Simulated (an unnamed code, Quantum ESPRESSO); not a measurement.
**AlP (zinc blende): bulk modulus from a few volumes**

How stiff is zinc blende AlP under hydrostatic load? Each row scales the relaxed cell evenly and relaxes the atoms. The phase is followed to these pressures whether or not it stays the stable one.

Calculated with the unnamed code, PBEsol, PAW files of the set soft_1, cutoff 600 eV, Fermi–Dirac smearing 0.02 eV, k-mesh 9×9×9, no spin polarisation, no spin-orbit coupling.

Reference cell, relaxed at zero pressure with PBEsol (F-43m): a = 3.8680 Å, b = 3.8680 Å, c = 3.8680 Å, α = 60.00°, β = 60.00°, γ = 60.00°.

```csv
atom,x,y,z
P,0.7500,0.7500,0.7500
Al,0.0000,0.0000,0.0000
```

| V (Å³/atom) | V/V0 | P (GPa) | E − E0 (meV/atom) |
| --- | --- | --- | --- |
| 19.6422 | 0.9600 | 3.860 | 9.5 |
| 20.0514 | 0.9800 | 1.832 | 2.3 |
| 20.8699 | 1.0200 | −1.651 | 2.1 |
| 21.2791 | 1.0400 | −3.141 | 8.3 |
| 21.6883 | 1.0600 | −4.486 | 18.1 |

V0 = 20.4607 Å³ an atom, where the residual pressure P0 is +0.002 GPa. **Question.** Fit the Birch–Murnaghan law and give the pressure and the energy at V = 19.2330 Å³ an atom, a row left out above.

With the Eulerian strain f = ½[(V0/V)^(2/3) − 1] and F = (P − P0)/[3f(1 + 2f)^(5/2)], the third-order law is the line F = B0 + (3/2) B0 (B′ − 4) f.

| f | F (GPa) |
| --- | --- |
| 0.01380 | 87.09 |
| 0.00678 | 86.98 |
| −0.00656 | 86.85 |
| −0.01290 | 86.68 |
| −0.01905 | 86.54 |

A straight line through the 5 rows: the means are −0.003586 for f and 86.828 for F, Σ(Δx)² = 0.0007445 and ΣΔxΔy = 0.0119, so the slope is 0.0119/0.0007445 = 15.981 and the intercept 86.828 − (15.981)(−0.003586) = 86.885.

Hence B0 = 86.9 GPa and B′ = 4 + (16.0)/(1.5 × 86.9) = 4.12. For the withheld volume f = 0.02106, F = 87.22 GPa and P = 6.11 GPa, an extrapolation past the fitted rows. The run itself gives 6.11 GPa, so the estimate misses by 0.00 GPa, a rounding's worth.

Integrating the same law gives E − E0 = (9/2) B0 V0 f²[1 + (B′ − 4) f] + P0(V0 − V), with 1 GPa Å³ = 6.2415 meV: 22.2 meV an atom. The run itself gives 22.2 meV, so the estimate misses by 0.0 meV, a rounding's worth.

The same fit over all rows at other levels or in other programs gives B0 = 87 GPa with PBEsol (Quantum ESPRESSO, GBRV).

Wall times in the study that this comes from, which may hold more runs than are used here (PBEsol, AlP, 2 atoms, k-mesh 9×9×9), on shared hosts:

| program | run | cutoff | hardware | runs | wall time |
| --- | --- | --- | --- | --- | --- |
| unnamed code | cell relaxation | 600 eV | 8 threads of Arm Neoverse V1 | 1 | 2.1 s |
| unnamed code | relaxation of atoms and bands | 600 eV | 8 threads of Arm Neoverse V1 | 7 | 1.3 to 2 s each |

[Logs are printed without paths, hosts, clocks, repeated set-up lines and the standing remarks that a program may print on its own settings, such as how far it seeks lower states.]

[This study's Quantum ESPRESSO runs used version 7.5.]
